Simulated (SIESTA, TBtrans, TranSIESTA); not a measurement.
## Green-function transport: Mo chain with one Co atom in line

Wanted: T(E) and the current-voltage curve of Mo chain with one Co atom in line. The current runs along the third cell vector; the first and last atoms are layers of the leads.

Program: SIESTA 5.4.2, TranSIESTA 5.4.2 and TBtrans 5.4.2. Level of theory: LDA, numerical atomic orbitals (DZP), PseudoDojo norm-conserving files converted to PSML; Green functions with half-infinite leads, in the first sound run; inputs show where later runs differ. Results are calculated unless marked as measured.

## Step 1: The starting structure

The cell holds 13 atoms: 12 Mo and 1 Co. Its edges and angles: a = 9.000 Å, b = 9.000 Å, c = 29.100 Å, α = 90.0°, β = 90.0°, γ = 90.0°. Regions: left electrode layer, 4 atoms (4 Mo); scattering region, 5 atoms (4 Mo and 1 Co); right electrode layer, 4 atoms (4 Mo). Vacuum lies along a and b. The structure's axis is c.

Coordinates:

```xyz
13
Lattice="9.0000 0.0000 0.0000 0.0000 9.0000 0.0000 0.0000 0.0000 29.0996" Properties=species:S:1:pos:R:3
Mo    4.5000    4.5000    1.1250
Mo    4.5000    4.5000    3.3750
Mo    4.5000    4.5000    5.6250
Mo    4.5000    4.5000    7.8750
Mo    4.5000    4.5000   10.1250
Mo    4.5000    4.5000   12.3750
Co    4.5000    4.5000   14.5498
Mo    4.5000    4.5000   16.7246
Mo    4.5000    4.5000   18.9746
Mo    4.5000    4.5000   21.2246
Mo    4.5000    4.5000   23.4746
Mo    4.5000    4.5000   25.7246
Mo    4.5000    4.5000   27.9746
```

## Step 2: The electrode

The half-infinite leads enter through self-energies, which come from the Hamiltonian of one bulk principal layer. This run also gives the lead's Fermi level, to which the junction is matched.

Input file ELEC.fdf:

```
SystemLabel ELEC
NumberOfAtoms 4
NumberOfSpecies 2
%block ChemicalSpeciesLabel
  1 42 Mo
  2 27 Co
%endblock ChemicalSpeciesLabel
LatticeConstant 1.0 Ang
%block LatticeVectors
  9.000000 0.000000 0.000000
  0.000000 9.000000 0.000000
  0.000000 0.000000 9.000000
%endblock LatticeVectors
AtomicCoordinatesFormat Ang
%block AtomicCoordinatesAndAtomicSpecies
  4.500000 4.500000 1.125000 1
  4.500000 4.500000 3.375000 1
  4.500000 4.500000 5.625000 1
  4.500000 4.500000 7.875000 1
%endblock AtomicCoordinatesAndAtomicSpecies
%block DM.InitSpin
%endblock DM.InitSpin
XC.Functional LDA
XC.Authors PW92
PAO.BasisSize DZP
PAO.EnergyShift 0.01 Ry
PAO.SplitNorm 0.15
Mesh.Cutoff 300 Ry
ElectronicTemperature 300 K
Spin polarized
MaxSCFIterations 200
SCF.MustConverge true
SCF.DM.Tolerance 0.0001
SCF.H.Tolerance 0.001 eV
SCF.Mixer.Method Pulay
SCF.Mixer.Weight 0.05
SCF.Mixer.History 10
WriteMullikenPop 1
%block kgrid.MonkhorstPack
  1 0 0 0.0
  0 1 0 0.0
  0 0 34 0.0
%endblock kgrid.MonkhorstPack
Diag.ParallelOverK true
TS.HS.Save true
TS.DE.Save true
```

Launch:

```console
OMP_NUM_THREADS=1 mpirun -n 4 siesta ELEC.fdf > main.lead.out
```

Log:

```text
[set-up: chosen lines alone; mixer, timer, moment and ruler lines and repeats of a warning are left out throughout]
                           *  WELCOME TO SIESTA  *
reinit: Reading from file ELEC.fdf
*** WARNING:  FDF module: fdf_read: block DM.InitSpin is empty...
reinit: System Label: ELEC
Semicore shell(s) with  8 electrons included in the valence for Mo
Semicore shell(s) with  8 electrons included in the valence for Co
%block PAO.Basis                 # Define Basis set
# WARNING: This information might be incomplete!
Mo                    5                    # Species label, number of l-shells
 n=4   0   1                         # n, l, Nzeta
   2.931
   1.000
 n=5   0   2                         # n, l, Nzeta
   7.672      5.749
   1.000      1.000
 n=4   1   1                         # n, l, Nzeta
   3.353
   1.000
 n=5   1   1                         # n, l, Nzeta
   7.672
   1.000
 n=4   2   2                         # n, l, Nzeta
   5.681      3.893
   1.000      1.000
Co                    5                    # Species label, number of l-shells
 n=3   0   1                         # n, l, Nzeta
   2.299
   1.000
 n=4   0   2                         # n, l, Nzeta
   6.342      4.612
   1.000      1.000
 n=3   1   1                         # n, l, Nzeta
   2.542
   1.000
 n=4   1   1                         # n, l, Nzeta
   6.342
   1.000
 n=3   2   2                         # n, l, Nzeta
   3.921      2.439
   1.000      1.000
%endblock PAO.Basis
siesta: System type = chain
initatomlists: Number of atoms, orbitals, and projectors:      4    76    72
redata: Spin configuration                          = collinear
redata: Mesh Cutoff                                 =   300.0000 Ry
redata: Max. number of SCF Iter                     =      200
Total number of electrons:    56.000000
siesta: k-grid: Number of k-points = 18
Attempting to read DM from file... Failed...
InitMesh: MESH = 96 x 96 x 96 = 884736
InitMesh: Mesh cutoff (required, used) =   300.000   314.456 Ry
[...]
iscf     Eharris(eV)        E_KS(eV)     FreeEng(eV)     dDmax    Ef(eV) dHmax(eV)
   scf:    1    -7607.559536    -7627.045358    -7627.066097  0.417940 -2.257506  9.335728
   scf:    2    -7630.046434    -7628.583350    -7628.601987  0.042433 -2.501593  8.029266
   scf:    3    -7635.110310    -7632.876588    -7632.895288  0.212420 -3.981075  0.884607
   scf:    4    -7632.637125    -7632.859720    -7632.879010  0.055947 -4.451238  1.508563
   scf:    5    -7632.721704    -7632.916827    -7632.934656  0.069384 -3.784090  1.156404
   scf:    6    -7632.942315    -7632.929735    -7632.947723  0.002677 -3.808238  1.061182
   scf:    7    -7633.034527    -7632.997780    -7633.017418  0.021186 -4.000354  0.135562
   scf:    8    -7632.991453    -7632.996400    -7633.016480  0.007121 -4.067906  0.181436
   scf:    9    -7632.999567    -7632.998722    -7633.018567  0.004861 -4.024862  0.020505
mix: Pulay -- inversion failed, > SVD [rank/size] 5 / 8
   scf:   10    -7632.998602    -7632.998684    -7633.018579  0.000771 -4.032266  0.014663
   scf:   11    -7632.998722    -7632.998704    -7633.018590  0.000208 -4.030519  0.006575
   scf:   12    -7632.998725    -7632.998715    -7633.018593  0.000152 -4.029132  0.000289
   scf:   13    -7632.998714    -7632.998714    -7633.018593  0.000022 -4.029113  0.000029
SCF Convergence by DM+H criterion
max |DM_out - DM_in|         :     0.0000218874
max |H_out - H_in|      (eV) :     0.0000294018
SCF cycle converged after 13 iterations
[...]
siesta: E_KS(eV) =            -7632.9987
[...]
Max    0.000000    constrained
[...]
siesta: Final energy (eV):
siesta:  Band Struct. =   -1582.461707
siesta:       Kinetic =    2459.218813
siesta:       Hartree =    6010.066199
siesta:         Edftu =       0.000000
siesta:       Eso     =       0.000000
siesta:    Ext. field =       0.000000
siesta:         Exch. =    -995.808338
siesta:         Corr. =    -110.424387
siesta:     Bulk bias =       0.000000
siesta:   Exch.-corr. =   -1106.232725
siesta:  Ion-electron =  -14913.369521
siesta:       Ion-ion =     -82.681481
siesta:       Ekinion =       0.000000
siesta: D3 dispersion =       0.000000
siesta:         Total =   -7632.998714
siesta:         Fermi =      -4.029113
[...]
WARNING: BASIS_ENTHALPY and BASIS_HARRIS_ENTHALPY files are deprecated. They will be removed in future releases.
[...]
Mulliken Atomic Populations:
Atom #   charge [q] valence [e]      Sz [e]  Species
     1    -0.000000   14.000000    0.000000  Mo
     2     0.000000   14.000000    0.000000  Mo
     3    -0.000000   14.000000    0.000000  Mo
     4     0.000000   14.000000    0.000000  Mo
-------------------------------------------
 Total    -0.000000                0.000000
[...]
Job completed
Job completed
```

Elapsed: 4.4 s, on 4 MPI ranks of Arm Neoverse V2, shared host; peak memory 0.8 GiB.

Numbers from this step:

```yaml
free_energy: -7633.0186 eV
fermi_energy: -4.029 eV
orbitals: 76
largest_coupling_past_the_next_principal_layer: 0 eV
```

SIESTA lists orbital radii in bohr. The longest on the lead's atoms, 7.67 bohr, is 4.06 Å, so two such orbitals overlap up to 8.12 Å; the nearest atoms of layers two apart are 11.25 Å apart. The projectors of the pseudopotentials let the Hamiltonian reach a little farther than the overlap.

The open system couples each principal layer to its neighbours alone. The stored Hamiltonian has no element past the next layer.

## Step 3: The junction at zero bias

This step: LDA, numerical atomic orbitals (DZP), PseudoDojo norm-conserving files converted to PSML; open system by non-equilibrium Green functions (TranSIESTA 5.4.2).

The scattering region is made self-consistent with the leads attached; the density comes from a contour in the complex plane, and the charge is free to flow in or out.

Input file DEV.fdf:

```
SystemLabel DEV
NumberOfAtoms 13
NumberOfSpecies 2
%block ChemicalSpeciesLabel
  1 42 Mo
  2 27 Co
%endblock ChemicalSpeciesLabel
LatticeConstant 1.0 Ang
%block LatticeVectors
  9.000000 0.000000 0.000000
  0.000000 9.000000 0.000000
  0.000000 0.000000 29.099600
%endblock LatticeVectors
AtomicCoordinatesFormat Ang
%block AtomicCoordinatesAndAtomicSpecies
  4.500000 4.500000 1.125000 1
  4.500000 4.500000 3.375000 1
  4.500000 4.500000 5.625000 1
  4.500000 4.500000 7.875000 1
  4.500000 4.500000 10.125000 1
  4.500000 4.500000 12.375000 1
  4.500000 4.500000 14.549800 2
  4.500000 4.500000 16.724600 1
  4.500000 4.500000 18.974600 1
  4.500000 4.500000 21.224600 1
  4.500000 4.500000 23.474600 1
  4.500000 4.500000 25.724600 1
  4.500000 4.500000 27.974600 1
%endblock AtomicCoordinatesAndAtomicSpecies
%block DM.InitSpin
  7 2.00
%endblock DM.InitSpin
XC.Functional LDA
XC.Authors PW92
PAO.BasisSize DZP
PAO.EnergyShift 0.01 Ry
PAO.SplitNorm 0.15
Mesh.Cutoff 300 Ry
ElectronicTemperature 300 K
Spin polarized
MaxSCFIterations 200
SCF.MustConverge true
SCF.DM.Tolerance 0.002
SCF.H.Tolerance 0.03 eV
TS.SCF.DM.Tolerance 0.0001
TS.SCF.H.Tolerance 2.205e-04 Ry
SCF.Mixer.Method Pulay
SCF.Mixer.Weight 0.05
SCF.Mixer.History 10
WriteMullikenPop 1
%block kgrid.MonkhorstPack
  1 0 0 0.0
  0 1 0 0.0
  0 0 6 0.0
%endblock kgrid.MonkhorstPack
%block TS.Elecs
  Left
  Right
%endblock TS.Elecs
%block TS.Elec.Left
  HS ELEC.TSHS
  DM-init bulk
  chemical-potential Left
  semi-inf-direction -A3
  electrode-position 1
  bulk true
  Eta 0.0001 eV
  Out-of-core true
  tbt.Out-of-core false
%endblock TS.Elec.Left
%block TS.Elec.Right
  HS ELEC.TSHS
  DM-init bulk
  chemical-potential Right
  semi-inf-direction +A3
  electrode-position end -1
  bulk true
  Eta 0.0001 eV
  Out-of-core true
  tbt.Out-of-core false
%endblock TS.Elec.Right
%block TS.ChemPots
  Left
  Right
%endblock TS.ChemPots
%block TS.ChemPot.Left
  mu V/2
  contour.eq
    begin
      C-Left
      T-Left
    end
%endblock TS.ChemPot.Left
%block TS.Contour.C-Left
  part circle
  from -120.0 eV + V/2 to -10 kT + V/2
  points 40
  method g-legendre
%endblock TS.Contour.C-Left
%block TS.Contour.T-Left
  part tail
  from prev to inf
  points 10
  method g-fermi
%endblock TS.Contour.T-Left
%block TS.ChemPot.Right
  mu -V/2
  contour.eq
    begin
      C-Right
      T-Right
    end
%endblock TS.ChemPot.Right
%block TS.Contour.C-Right
  part circle
  from -120.0 eV - V/2 to -10 kT - V/2
  points 40
  method g-legendre
%endblock TS.Contour.C-Right
%block TS.Contour.T-Right
  part tail
  from prev to inf
  points 10
  method g-fermi
%endblock TS.Contour.T-Right
TS.Elecs.Neglect.Principal true
TS.Contours.Eq.Pole 2.5 eV
%block TS.Contours.nEq
  neq
%endblock TS.Contours.nEq
%block TS.Contour.nEq.neq
  part line
  from -|V|/2 - 5 kT to |V|/2 + 5 kT
  delta 0.02 eV
  method mid-rule
%endblock TS.Contour.nEq.neq
SaveElectrostaticPotential true
DM.UseSaveDM true
SolutionMethod transiesta
TS.Voltage 0 eV
TS.SCF.dQ.Converge false
TS.Contours.nEq.Eta 0.005 eV
```

Launch:

```console
OMP_NUM_THREADS=1 mpirun -n 4 siesta DEV.fdf > main.scf0.out
```

Log:

```text
[set-up: chosen lines alone; mixer, timer, moment and ruler lines and repeats of a warning are left out throughout]
                           *  WELCOME TO SIESTA  *
reinit: Reading from file DEV.fdf
reinit: System Label: DEV
Semicore shell(s) with  8 electrons included in the valence for Mo
Semicore shell(s) with  8 electrons included in the valence for Co
# WARNING: This information might be incomplete!
siesta: System type = chain
initatomlists: Number of atoms, orbitals, and projectors:     13   247   234
redata: Spin configuration                          = collinear
redata: Mesh Cutoff                                 =   300.0000 Ry
redata: Max. number of SCF Iter                     =      200
Total number of electrons:   185.000000
siesta: k-grid: Number of k-points = 4
ts: Voltage                                         =    0.0000 Volts
ts: Electronic temperature                          =  300.000000 K
ts: Solution method                                 =    BTD
ts:           >> Electrodes <<
ts: >> Left
ts:   Semi-infinite direction for electrode         = negative wrt. E3
ts:   Chemical shift                                =    0.000000 eV
ts:   Electronic temperature                        =  300.000000 K
ts:   Bulk H, S in electrode region                 =    T
ts: >> Right
ts:   Semi-infinite direction for electrode         = positive wrt. E3
ts:   Chemical shift                                =    0.000000 eV
ts:   Electronic temperature                        =  300.000000 K
ts:   Bulk H, S in electrode region                 =    T
ts:            >> Residual contour <<
ts:    Number of poles                              =   16
ts:          >> Equilibrium contour <<
 Left principal cell is perfect!
 Right principal cell is perfect!
Attempting to read DM, EDM from TSDE file... Failed...
Attempting to read DM from file... Failed...
transiesta: Initialization run using siesta
InitMesh: MESH = 96 x 96 x 320 = 2949120
InitMesh: Mesh cutoff (required, used) =   300.000   314.456 Ry
[...]
iscf     Eharris(eV)        E_KS(eV)     FreeEng(eV)     dDmax    Ef(eV) dHmax(eV)
   scf:    1   -26956.455192   -27027.142752   -27027.194144  0.767328 -2.216338 19.692178
   scf:    2   -26999.365717   -27024.859663   -27024.924759  0.225661 -2.584149 16.372994
   scf:    3   -26981.526239   -27026.009666   -27026.081220  0.375073 -2.509905 31.823056
   scf:    4   -27044.773765   -27036.143167   -27036.223987  0.118360 -2.892327 21.691524
   scf:    5   -27053.500660   -27049.591126   -27049.642302  0.185295 -3.890473  9.468690
   scf:    6   -27051.366128   -27051.265399   -27051.306534  0.165675 -4.073758  1.447153
   scf:    7   -27051.326089   -27051.363794   -27051.401796  0.022680 -4.191331  1.193687
   scf:    8   -27051.391710   -27051.414891   -27051.452402  0.011661 -4.199919  0.601250
   scf:    9   -27051.365936   -27051.472348   -27051.511572  0.040588 -4.260486  0.604118
   scf:   10   -27051.544132   -27051.517916   -27051.558275  0.010222 -4.247519  0.879022
   scf:   11   -27050.965942   -27051.425305   -27051.465423  0.038953 -4.195379  1.261034
   scf:   12   -27051.704445   -27051.639353   -27051.682901  0.040736 -4.200328  0.383128
[... 45 further cycles ...]
ts-scf:   27   -33795.643324   -33795.641460   -33795.641460  0.000248 -4.200520  0.005627
ts-q:         D        E1        C1        E2        C2         dQ    Qup-Qdn
ts-q:    71.962    54.903     1.062    54.903     1.062 -0.114E-01  0.131E+01
ts-scf:   28   -33795.644265   -33795.642864   -33795.642864  0.000630 -4.200520  0.003792
ts-q:    71.962    54.903     1.062    54.903     1.062 -0.114E-01  0.131E+01
ts-scf:   29   -33795.644191   -33795.643523   -33795.643523  0.000193 -4.200520  0.003019
ts-q:    71.962    54.903     1.062    54.903     1.062 -0.113E-01  0.131E+01
ts-scf:   30   -33795.639424   -33795.641469   -33795.641469  0.000309 -4.200520  0.002469
ts-q:    71.962    54.903     1.062    54.903     1.062 -0.114E-01  0.132E+01
ts-scf:   31   -33795.637874   -33795.639674   -33795.639674  0.000140 -4.200520  0.001381
ts-q:    71.962    54.903     1.062    54.903     1.062 -0.114E-01  0.132E+01
ts-scf:   32   -33795.635069   -33795.637372   -33795.637372  0.000540 -4.200520  0.001163
ts-q:    71.962    54.903     1.062    54.903     1.062 -0.113E-01  0.132E+01
ts-scf:   33   -33795.636107   -33795.636732   -33795.636732  0.000897 -4.200520  0.000949
ts-q:    71.962    54.903     1.062    54.903     1.062 -0.113E-01  0.133E+01
ts-scf:   34   -33795.636849   -33795.636790   -33795.636790  0.000146 -4.200520  0.000905
ts-q:    71.962    54.903     1.062    54.903     1.062 -0.113E-01  0.133E+01
ts-scf:   35   -33795.639807   -33795.638295   -33795.638295  0.000376 -4.200520  0.001143
ts-q:    71.962    54.903     1.062    54.903     1.062 -0.113E-01  0.133E+01
ts-scf:   36   -33795.640272   -33795.639283   -33795.639283  0.000184 -4.200520  0.001089
ts-q:    71.962    54.903     1.062    54.903     1.062 -0.113E-01  0.133E+01
ts-scf:   37   -33795.639655   -33795.639471   -33795.639471  0.000124 -4.200520  0.000623
ts-q:    71.962    54.903     1.062    54.903     1.062 -0.113E-01  0.133E+01
ts-scf:   38   -33795.640168   -33795.639821   -33795.639821  0.000035 -4.200520  0.001039
SCF Convergence by DM+H criterion
max |DM_out - DM_in|         :     0.0000352540
max |H_out - H_in|      (eV) :     0.0010385466
     Q(TS) - Q(dev)          :    -0.0113384490
SCF cycle converged after 38 iterations
[...]
siesta: E_KS(eV) =           -27052.5652
[...]
Max    2.316577    constrained
[...]
Max    2.316577    constrained
[...]
transiesta: Charge distribution, target =    185.00000
Total charge                  [Q]  :     93.15818     91.83048    184.98866
Device                        [D]  :     36.68755     35.27436
Left                          [E1] :    27.45157     27.45157
Left                 / device [C1] :     0.50953      0.55228
Right                         [E2] :    27.45157     27.45157
Right                / device [C2] :     0.50953      0.55228
Other                         [O]  :      0.54843      0.54843
Excess charge                [dQ]  : -1.13384E-02
[...]
siesta: Final energy (eV):
siesta:  Band Struct. =   -5393.928170
siesta:       Kinetic =    9233.808798
siesta:       Hartree =   21417.020098
siesta:         Edftu =       0.000000
siesta:       Eso     =       0.000000
siesta:    Ext. field =       0.000000
siesta:         Exch. =   -3690.890583
siesta:         Corr. =    -381.559142
siesta:     Bulk bias =       0.000000
siesta:   Exch.-corr. =   -4072.449725
siesta:  Ion-electron =  -53448.895727
siesta:       Ion-ion =    -182.048595
siesta:       Ekinion =       0.000000
siesta: D3 dispersion =       0.000000
siesta:         Total =  -27052.565152
ts:         E-dN  =       0.000000
ts:     Band Stru =   -2227.089992
ts:       Kinetic =    4327.970502
ts:      Ion-elec =  -55286.132101
ts:         Total =  -33795.639821
siesta:         Fermi =      -4.200520
siesta: Atomic forces (eV/Ang):
siesta:      1    0.000000   -0.000000   -0.005775
siesta:      2    0.000000    0.000000    0.002422
siesta:      3    0.000000   -0.000000    0.049357
siesta:      4   -0.000000    0.000000   -0.690607
siesta:      5    0.000000    0.000000    2.316551
siesta:      6    0.000000    0.000000   -2.121924
siesta:      7    0.000000   -0.000000    0.000001
siesta:      8   -0.000000    0.000000    2.121968
siesta:      9   -0.000000    0.000000   -2.316577
siesta:     10    0.000000    0.000000    0.690616
siesta:     11    0.000000    0.000000   -0.049361
siesta:     12    0.000000   -0.000000   -0.002435
siesta:     13   -0.000000    0.000000    0.005763
siesta: ----------------------------------------
siesta:    Tot    0.000000    0.000000   -0.000000
[...]
WARNING: BASIS_ENTHALPY and BASIS_HARRIS_ENTHALPY files are deprecated. They will be removed in future releases.
[...]
Mulliken Atomic Populations:
Atom #   charge [q] valence [e]      Sz [e]  Species
     1    -0.000000   14.000000    0.000000  Mo
     2    -0.000002   14.000002    0.000006  Mo
     3    -0.000377   14.000377   -0.000580  Mo
     4     0.017906   13.982094   -0.020799  Mo
     5    -0.117414   14.117414   -0.038442  Mo
     6    -0.238735   14.238735    0.211583  Mo
     7     0.688573   16.311427    1.024166  Co
     8    -0.238735   14.238735    0.211571  Mo
     9    -0.117408   14.117408   -0.038437  Mo
    10     0.017908   13.982092   -0.020799  Mo
    11    -0.000377   14.000377   -0.000580  Mo
    12    -0.000002   14.000002    0.000006  Mo
    13     0.000000   14.000000    0.000000  Mo
-------------------------------------------
 Total     0.011338                1.327694
[...]
dhscf: Vacuum level (max, mean) =   -0.013209   -0.035914 eV
[...]
Job completed
Job completed
```

Elapsed: 54 s, on 4 MPI ranks; peak memory 1.2 GiB.

Numbers from this step:

| Item | Value |
| --- | --- |
| orbitals | 247 |
| excess charge of the open region | -0.0113 e |

Mulliken moment by atom:

```csv
atom,Mulliken moment (μB)
Mo1,0.00
Mo2,0.00
Mo3,0.00
Mo4,-0.02
Mo5,-0.04
Mo6,0.21
Co7,1.02
Mo8,0.21
Mo9,-0.04
Mo10,-0.02
Mo11,0.00
Mo12,0.00
Mo13,0.00
```

The open region is not held to a fixed charge; it ends 0.011 electron under neutrality, which is small. The largest force on an atom between the electrode layers and over 3 Å from them is 2.1 eV/Å, so this geometry lies well off its minimum at this level.

[end of part 1 of 2]

[Logs are printed without paths, hosts, clocks, repeated set-up lines and the standing remarks that a program may print on its own settings, such as how far it seeks lower states.]

[Hosts, paths, dates, database ids (printed as entryN), source tags and the programs' standing remarks are cut or masked in the printed files.]

[The hand estimate by Mott's formula is printed only where it lies within 25 % of the full integral.]
